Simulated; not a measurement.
**The false plateau in GW convergence: SrLi2SnS4 (I-42m)**

Can the band sum of G0W0 be converged at a fixed screening cutoff? A test on SrLi2SnS4 (I-42m).

Method: G0W0 on PBE, plane waves, PAW; PAW set soft_1.

### Step 1. Set-up

It takes space group I-42m (No. 121, tetragonal). Conventional cell: a = 6.659 Å, b = 6.659 Å, c = 7.918 Å, α = 90.00°, β = 90.00°, γ = 90.00°. Nearest to Li lie 4 S at 2.47 Å. Sr has 8 S at 3.08 to 3.25 Å nearest. Nearest to Sn lie 4 S at 2.37 Å. Nearest to S lie 1 Sn at 2.37 Å and 2 Li at 2.47 Å and 2 Sr at 3.08 to 3.25 Å. Farther neighbours and most contacts between anions are not listed.

The cell and positions come from the Crystallography Open Database and are kept as given unless a step says otherwise.

### Step 2. 140 empty bands, screening to 50 eV

G0W0 replaces the xc potential by the self-energy, built once from these orbitals. Only a window of levels is corrected, while the sums run over the empty bands that the input names. This step takes PAW set soft_1 files.

File input.yaml:

```yaml
crystal:
  lattice:
    - [-3.3295, 3.3295, 3.959]
    - [3.3295, -3.3295, 3.959]
    - [3.3295, 3.3295, -3.959]
  atoms:
    - { symbol: Li, position: [0.25, 0.75, 0.5] }
    - { symbol: Li, position: [0.75, 0.25, 0.5] }
    - { symbol: Sr, position: [0.5, 0.5, 0.0] }
    - { symbol: Sn, position: [0.0, 0.0, 0.0] }
    - { symbol: S, position: [0.03526, 0.03526, 0.4132] }
    - { symbol: S, position: [0.96474, 0.37794, 0.0] }
    - { symbol: S, position: [0.62206, 0.62206, 0.5868] }
    - { symbol: S, position: [0.37794, 0.96474, 0.0] }
kpoints:
  mp_grid: { grid: [4, 4, 4] }
hamiltonian:
  xc: pbe
  pseudopotentials: { kind: paw, paw: { folder: soft_1 } }
scf:
  occupations: { method: fixed }
gw:
  n_empty_bands: 140
  ecut_chi: 50
  qp_bands: [v2, c2]
  qp_kpoints: band_edges
  screening: { model: contour_deformation }
```

The run is started by

```bash
$ dft run input.yaml --threads 2 --pin off --max-ram 92160MiB --backend cuda --events-out ev --progress --plain --runs-dir out --devices 1 --max-vram 13GiB
```

Numbers of over 12 decimals in the logs are rounded to 6 here.

The log of the run:

```text
GPUs: using 1 of 1 available (devices: 1).
Engine: dft, x86_64-unknown-linux-gnu
Pseudopotentials: kind: paw
Pseudopotential: Li, paw, valence charge 3, recommended cutoff 420 eV (normal), soft_1/Li.paw
Pseudopotential: Sr, paw, valence charge 10, recommended cutoff 420 eV (normal), soft_1/Sr.paw
Pseudopotential: Sn, paw, valence charge 14, recommended cutoff 420 eV (normal), soft_1/Sn.paw
Pseudopotential: S, paw, valence charge 6, recommended cutoff 420 eV (normal), soft_1/S.paw
Functional definition: PBE
  parameter kappa = 0.804
  parameter beta = 0.066725
  exchange = pbe_x(kappa = kappa, mu = beta*pi^2/3)
  correlation = pbe_c(beta = beta)
device memory: the entry about to start is reckoned to put 1.9 GiB on a device that reports 36.4 GiB free (of which the cap on the GPU budget leaves the run 13.0 GiB)
GPU FFT provider: cuFFT
GPU libraries: cuBLAS 13.8.2, cuFFT 12.4.0, cuSOLVER 12.3.4
Crystal: 8 atoms, lattice volume = 175.551 Å³
Basis set: ecut = 420 eV, 3445 PW (Γ)
Bands: 35, of which v1, the nominal top of the filled ones, is band 27 counted from 1 (26 counted from 0)
Symmetry: 8 space group operations
Space group: I-42m (ITA 121), of the structure as read, at distance tolerance 5.6e-5 Å
k-points: 13 of 64 (time reversal used)
Non-local potential: Li, projectors of the file, l = 0: 3, l = 1: 2, l = 2: 1
Non-local potential: Sr, projectors of the file, l = 0: 3, l = 1: 2, l = 2: 2
Non-local potential: Sn, projectors of the file, l = 0: 2, l = 1: 2, l = 2: 2, l = 3: 1
Non-local potential: S, projectors of the file, l = 0: 2, l = 1: 2, l = 2: 1
PAW form: soft (Blöchl's): semilocal exchange-correlation on the pseudo side does not see the compensation charge
PAW one-centre angular grid: Li, 110 points (default); XC on 96 Gauss nodes
PAW one-centre angular grid: Sr, 110 points (default); XC on 64 Gauss nodes
PAW one-centre angular grid: Sn, 590 points (default); XC on 64 Gauss nodes
PAW one-centre angular grid: S, 110 points (default); XC on 64 Gauss nodes
Initial density: superposition of atomic densities (chi_scale 0.1, normalization cell, long waves kept (reshape's long-wave potential 0.00 eV rms))
Initial wavefunctions: pseudopotential atomic-orbital guess
GPU buffer pool allocated for 91125 grid points (all kernels)
GPU transforms: local potential and band sums: pruned to the plane-wave sphere, on 45×45×45
Functional: x = pbe(κ = 0.804, μ = 0.219515), c = pbe(β = 0.066725)
SCF iter   1: F=—  HF=-13597.419357 eV  |F-HF|=—  |Δ(HF+E_count)|=         —  Δρ=3.43e-2  dr2=4.12e0  ethr=3.10e-3  ⟨swp⟩=6.9  Hψ=2070  notcnv=0  defer=70
preconditioner: auto → Resta (q_TF=auto, 2.242 Å⁻¹)  ε∞=3.0  [insulator: Δε(μ)=2.942 eV  Ē_g=13.901 eV  n_scr=26 (ndim 8)  ℏωp=19.4 eV  f_vac=0.000  ε∞_Penn≈3.0]
SCF iter   2: F=—  HF=-13596.247190 eV  |F-HF|=—  |Δ(HF+E_count)|=    1.17e0  Δρ=1.80e-2  dr2=8.97e-1  ethr=3.10e-3  ⟨swp⟩=3.8  Hψ=967  notcnv=0  defer=70
SCF iter   3: F=—  HF=-13596.015200 eV  |F-HF|=—  |Δ(HF+E_count)|=   2.32e-1  Δρ=4.08e-3  dr2=3.77e-2  ethr=1.66e-3  ⟨swp⟩=4.0  Hψ=780  notcnv=0  defer=73
SCF iter   4: F=—  HF=-13596.026157 eV  |F-HF|=—  |Δ(HF+E_count)|=   1.10e-2  Δρ=1.18e-3  dr2=3.81e-3  ethr=6.98e-5  ⟨swp⟩=3.3  Hψ=956  notcnv=0  defer=77
SCF iter   5: F=—  HF=-13596.028094 eV  |F-HF|=—  |Δ(HF+E_count)|=   1.94e-3  Δρ=3.29e-4  dr2=2.76e-4  ethr=7.06e-6  ⟨swp⟩=3.1  Hψ=783  notcnv=0  defer=77
SCF iter   6: F=—  HF=-13596.028435 eV  |F-HF|=—  |Δ(HF+E_count)|=   3.41e-4  Δρ=8.28e-5  dr2=1.89e-5  ethr=5.10e-7  ⟨swp⟩=2.5  Hψ=767  notcnv=0  defer=77
SCF iter   7: F=—  HF=-13596.028462 eV  |F-HF|=—  |Δ(HF+E_count)|=   2.69e-5  Δρ=1.88e-5  dr2=1.15e-6  ethr=3.50e-8  ⟨swp⟩=2.2  Hψ=656  notcnv=0  defer=76
SCF iter   8: F=-13596.028464 eV  HF=-13596.028464 eV  |F-HF|=2.14e-8  |Δ(HF+E_count)|=   1.92e-6  Δρ=5.33e-6  dr2=7.11e-8  ethr=1.85e-10  ⟨swp⟩=16.3  Hψ=2834  notcnv=0
SCF 1 converged in 8 iterations: F = -13596.028464 eV  dr2 = 7.11e-8
[...]
device memory: the entry about to start is reckoned to put 2.6 GiB on a device that reports 40.6 GiB free (of which the cap on the GPU budget leaves the run 13.0 GiB)
NSCF: frozen V_eff on 13 k-points
[...]
device memory: the entry about to start is reckoned to put 3.0 GiB on a device that reports 40.6 GiB free (of which the cap on the GPU budget leaves the run 13.0 GiB)
NSCF: frozen V_eff on 13 k-points
G₀W₀ screening: q 1/13
[... further progress lines ...]
device memory: the entry about to start is reckoned to put 0.8 GiB on a device that reports 29.9 GiB free (of which the cap on the GPU budget leaves the run 13.0 GiB)
NSCF: frozen V_eff on 1 k-points
device memory: the entry about to start is reckoned to put 0.8 GiB on a device that reports 30.0 GiB free (of which the cap on the GPU budget leaves the run 13.0 GiB)
NSCF: frozen V_eff on 1 k-points
SCF converged after 8 iterations
Free energy (F): -13596.028464 eV
Harris-Foulkes:  -13596.028464 eV  (|F-HF|=2.14e-8)
Internal energy: -13596.028464 eV  (E = F + TS)
E sigma→0 (E₀):  -13596.028464 eV
Fermi energy:    5.065835 eV
--- Per-component energies (eV) ---
  E_band       = -420.950163
  E_kinetic    = 860.273705
  E_local      = -2962.087985  (includes V_loc(G=0)·N_el)
  E_nonlocal   = 476.801347
  E_hartree    = 1119.975111
  E_xc         = -677.273699
  E_vxc        = -593.159643  (∫ρ·V_xc dr)
  E_paw        = -9544.302799  (= ΣΔE_a)
  E_vpaw       = -442.732881  (= ΣTr[D̂ρ^β])
  E_aug_tail   = 0.000802  (compensation charges beyond the density's cutoff)
  E_ewald      = -2869.414945
  E_smearing   = -0.000000  (= −TS)
  E_closure    = 0.000000  (closes the sum)
  Σ components = -13596.028464   (vs F -13596.028464, Δ=0.00e0)
--- Band table (eV; the first three rows and the last of 13) ---
  k-point 0: bands = [... 23 lower, 4.0920, 4.6071, 4.6896, 4.6896, 7.7624, 9.0002, 9.7443, 10.1361, ... 4 higher]
  k-point 1: bands = [... 23 lower, 4.2459, 4.2568, 4.4749, 4.5085, 8.0838, 8.9781, 9.3053, 9.9465, ... 4 higher]
  k-point 2: bands = [... 23 lower, 3.7782, 3.9875, 4.0250, 4.5548, 8.2302, 9.4029, 9.7175, 9.8643, ... 4 higher]
  k-point 12: bands = [... 23 lower, 3.3229, 4.5879, 4.5879, 5.0658, 7.7389, 9.2319, 9.2319, 9.5699, ... 4 higher]
--- G₀W₀: contour deformation, 6 samples at zero and on the imaginary axis and 2 off it, 64 q-points, 140 empty bands' worth ---
  eigenvalues of the whole cell's RPA ε∞ on this k-mesh (on a slab, of 1 + 4πα/V) = 4.6258, 4.7601, 4.7601; static W/v taken at q = 0 is 0.212092
  bands read: the sum over 167 bands ends inside a degenerate multiplet in 2 slots, whose members it reads at an even weight; the widest, k=0: bands 167 to 168 (counted from 1) at 1/2 each
  gw.qp_kpoints: band_edges: 13 of 13 stored k-points solved, in 1 pass; an edge of the gap read off the rows below is read off those points alone
    ik  band        ε_KS         Σx   Σc(E_QP)       V_xc       Z   E_QP_lin       E_QP  E_QP is
     0    26      4.6896   -18.1485     2.4711   -15.2508  0.7674     4.2603     4.2629  root
     0    27      4.6896   -18.1485     2.4711   -15.2508  0.7674     4.2603     4.2629  root
     0    28      7.7624    -9.5751    -3.3461   -13.8019  0.7975     8.6517     8.6430  root
     0    29      9.0002    -5.6851    -3.5178    -9.8611  0.8039     9.6641     9.6584  root
     1    26      4.4749   -17.9353     2.5343   -14.9308  0.7647     4.0014     4.0047  root
     1    27      4.5085   -17.3771     2.4961   -14.3761  0.7661     3.9997     4.0036  root
     1    28      8.0838   -10.4383    -3.3145   -14.8328  0.7891     9.1783     9.1637  root
     1    29      8.9781    -5.0817    -3.5280    -9.1998  0.8074     9.5728     9.5683  root
     2    26      4.0250   -17.3271     2.7371   -14.0256  0.7568     3.4549     3.4606  root
     2    27      4.5548   -17.9749     2.6268   -14.8480  0.7632     4.0508     4.0547  root
     2    28      8.2302   -10.5705    -3.3121   -14.9965  0.7883     9.3601     9.3440  root
     2    29      9.4029    -6.7378    -3.5262   -11.0126  0.8008    10.1592    10.1516  root
     3    26      4.5676   -17.9842     2.5368   -14.9836  0.7655     4.1004     4.1037  root
     3    27      4.6326   -17.8809     2.4691   -14.9624  0.7666     4.1803     4.1833  root
[...]
11    29      9.3976    -6.9680    -3.7456   -11.5944  0.7995    10.2898    10.2784  root
    12    26      4.5879   -17.7444     2.6449   -14.5967  0.7622     4.0811     4.0851  root
    12    27      5.0658   -18.0925     2.5926   -15.0394  0.7664     4.6023     4.6053  root
    12    28      7.7389    -8.5635    -3.3499   -12.9077  0.8032     8.7446     8.7333  root
    12    29      9.2319    -7.0705    -3.5267   -11.3313  0.8029     9.9730     9.9660  root
```

It took 25 s on 1 × NVIDIA H100 80GB HBM3 (shared by 6 runs) with 2 threads of AMD EPYC 7R13 (Zen 3), shared host; peak memory 1.2 GiB; 35 s of CPU time.

The column dr2 measures how far the density is from self-consistency, as an energy; F and HF (Harris–Foulkes) agree once it is small.

Numbers from this step:

| Property | Result |
| --- | --- |
| bands summed | 167 |
| RPA ε∞ on this mesh (eigenvalues) | 4.626, 4.760, 4.760 |
| plane waves in the screening matrix | 145 |
| q-points in the mesh | 64 |
| G0W0 gap on the mesh | 4.038 eV |
| k of the valence top | -0.5, -0.5, -0.5 |
| k of the conduction bottom | 0, 0, 0 |
| starting gap on the mesh | 2.673 eV |
| Z at the valence top | 0.7664 |
| Z at the conduction bottom | 0.7975 |
| least direct G0W0 gap on the computed points | 4.128 eV |

The gap on the mesh goes from 2.67 eV to 4.04 eV, a correction of +1.36 eV, though a band edge has moved to another state.

### Step 3. 732 empty bands, screening to 50 eV

Edit input.yaml of step 2 so:

```diff
@@ -22,3 +22,3 @@
 gw:
-  n_empty_bands: 140
+  n_empty_bands: 732
   ecut_chi: 50
```

The log of the run:

```text
GPUs: using 1 of 1 available (devices: 1).
[...]
GPU FFT provider: cuFFT
GPU libraries: cuBLAS 13.8.2, cuFFT 12.4.0, cuSOLVER 12.3.4
Crystal: 8 atoms, lattice volume = 175.551 Å³
Basis set: ecut = 420 eV, 3445 PW (Γ)
Bands: 35, of which v1, the nominal top of the filled ones, is band 27 counted from 1 (26 counted from 0)
Symmetry: 8 space group operations
[...]
k-points: 13 of 64 (time reversal used)
[...]
1    29      8.9781    -5.0817    -3.7262    -9.1998  0.8063     9.3720     9.3701  root
[...]
12    26      4.5879   -17.7444     2.4830   -14.5967  0.7618     3.9161     3.9233  root
    12    27      5.0658   -18.0925     2.4267   -15.0394  0.7660     4.4337     4.4395  root
    12    28      7.7389    -8.5635    -3.6152   -12.9077  0.8023     8.4738     8.4679  root
    12    29      9.2319    -7.0705    -3.7686   -11.3313  0.8018     9.7272     9.7242  root
[key lines of the parts left out:]
SCF converged after 8 iterations
Free energy (F): -13596.028464 eV
Fermi energy:    5.065835 eV
```

The job ended after 78 s (1 × NVIDIA H100 80GB HBM3 (shared by 6 runs) with 2 threads; peak memory 2 GiB).

This step gave:

```yaml
bands_summed: 759
rpa_eps_infinity_on_this_mesh_eigenvalues: 4.635, 4.772, 4.772
plane_waves_in_the_screening_matrix: 145
g0w0_gap_on_the_mesh: 3.969 eV
k_of_the_valence_top: -0.5, -0.5, -0.5
k_of_the_conduction_bottom: 0, 0, 0
starting_gap_on_the_mesh: 2.673 eV
least_direct_g0w0_gap_on_the_computed_points: 4.028 eV
```

Against the run with 4×4×4 mesh, 140 empty bands, screening to 50 eV, PAW set soft_1 files, the gap moves by −0.07 eV.

### Step 4. 398 empty bands, screening to 100 eV

Another rung: the empty bands reach about as high as the screening cutoff, so the two stay in balance.

Edit input.yaml of step 3 so:

```diff
@@ -22,4 +22,4 @@
 gw:
-  n_empty_bands: 732
-  ecut_chi: 50
+  n_empty_bands: 398
+  ecut_chi: 100
   qp_bands: [v2, c2]
```

The log of the run:

```text
GPUs: using 1 of 1 available (devices: 1).
[...]
GPU FFT provider: cuFFT
GPU libraries: cuBLAS 13.8.2, cuFFT 12.4.0, cuSOLVER 12.3.4
Crystal: 8 atoms, lattice volume = 175.551 Å³
Basis set: ecut = 420 eV, 3445 PW (Γ)
Bands: 35, of which v1, the nominal top of the filled ones, is band 27 counted from 1 (26 counted from 0)
Symmetry: 8 space group operations
[...]
k-points: 13 of 64 (time reversal used)
[...]
1    29      8.9781    -5.0817    -3.7250    -9.1998  0.8058     9.3732     9.3713  root
[...]
12    26      4.5879   -17.7444     2.2997   -14.5967  0.7559     3.7281     3.7400  root
    12    27      5.0658   -18.0925     2.2196   -15.0394  0.7596     4.2218     4.2324  root
    12    28      7.7389    -8.5635    -3.7085   -12.9077  0.7994     8.3789     8.3746  root
    12    29      9.2319    -7.0705    -3.7932   -11.3313  0.7999     9.7023     9.6996  root
[key lines of the parts left out:]
SCF converged after 8 iterations
Free energy (F): -13596.028464 eV
Fermi energy:    5.065835 eV
```

Wall time 30 s (1 × NVIDIA H100 80GB HBM3 (shared by 6 runs) with 2 threads); peak memory 1.8 GiB.

The G0W0 gap on the mesh is 4.099 eV.

### Step 5. 2071 empty bands, screening to 100 eV

Edit input.yaml of step 4 so:

```diff
@@ -22,3 +22,3 @@
 gw:
-  n_empty_bands: 398
+  n_empty_bands: 2071
   ecut_chi: 100
```

The log of the run:

```text
GPUs: using 1 of 1 available (devices: 1).
[...]
GPU FFT provider: cuFFT
GPU libraries: cuBLAS 13.8.2, cuFFT 12.4.0, cuSOLVER 12.3.4
Crystal: 8 atoms, lattice volume = 175.551 Å³
Basis set: ecut = 420 eV, 3445 PW (Γ)
Bands: 35, of which v1, the nominal top of the filled ones, is band 27 counted from 1 (26 counted from 0)
Symmetry: 8 space group operations
[...]
k-points: 13 of 64 (time reversal used)
[...]
1    29      8.9781    -5.0817    -3.7997    -9.1998  0.8055     9.2979     9.2966  root
[...]
12    26      4.5879   -17.7444     2.2084   -14.5967  0.7557     3.6340     3.6487  root
    12    27      5.0658   -18.0925     2.1237   -15.0394  0.7595     4.1233     4.1365  root
    12    28      7.7389    -8.5635    -3.8261   -12.9077  0.7990     8.2598     8.2570  root
    12    29      9.2319    -7.0705    -3.8911   -11.3313  0.7996     9.6034     9.6017  root
[key lines of the parts left out:]
SCF converged after 8 iterations
Free energy (F): -13596.028464 eV
Fermi energy:    5.065835 eV
```

Wall time 8.1 min (1 × NVIDIA H100 80GB HBM3 (shared by 6 runs) with 2 threads); peak memory 5.4 GiB.

The G0W0 gap on the mesh is 4.082 eV.

### Step 6. 140 empty bands, screening to 150 eV

Edit input.yaml of step 5 so:

```diff
@@ -22,4 +22,4 @@
 gw:
-  n_empty_bands: 2071
-  ecut_chi: 100
+  n_empty_bands: 140
+  ecut_chi: 150
   qp_bands: [v2, c2]
```

The log of the run:

```text
GPUs: using 1 of 1 available (devices: 1).
[...]
GPU FFT provider: cuFFT
GPU libraries: cuBLAS 13.8.2, cuFFT 12.4.0, cuSOLVER 12.3.4
Crystal: 8 atoms, lattice volume = 175.551 Å³
Basis set: ecut = 420 eV, 3445 PW (Γ)
Bands: 35, of which v1, the nominal top of the filled ones, is band 27 counted from 1 (26 counted from 0)
Symmetry: 8 space group operations
[...]
k-points: 13 of 64 (time reversal used)
[...]
1    29      8.9781    -5.0817    -3.4953    -9.1998  0.8070     9.6060     9.6010  root
[...]
12    26      4.5879   -17.7444     2.5647   -14.5967  0.7564     3.9996     4.0050  root
    12    27      5.0658   -18.0925     2.4905   -15.0394  0.7602     4.4987     4.5033  root
    12    28      7.7389    -8.5635    -3.3649   -12.9077  0.8006     8.7290     8.7182  root
    12    29      9.2319    -7.0705    -3.5173   -11.3313  0.8011     9.9825     9.9754  root
[key lines of the parts left out:]
SCF converged after 8 iterations
Free energy (F): -13596.028464 eV
Fermi energy:    5.065835 eV
```

It took 17 s on 1 × NVIDIA H100 80GB HBM3 (shared by 6 runs) with 2 threads; peak memory 2.3 GiB.

The G0W0 gap on the mesh is 4.115 eV.

[end of part 1 of 2]

[Paths, hosts, dates, memory and timing lines, banners, echoed tables and standing remarks are left out of the program output.]

[Logs are printed without paths, hosts, clocks, repeated set-up lines and the standing remarks that a program may print on its own settings, such as how far it seeks lower states.]

[Runs of the session that timed out or met a known fault of the program may be left out.]

[Cells called generated may have been cut or substituted from an entry of the Crystallography Open Database or the Materials Project.]

[Hosts, paths, dates, database ids (printed as entryN), source tags and the programs' standing remarks are cut or masked in the printed files.]
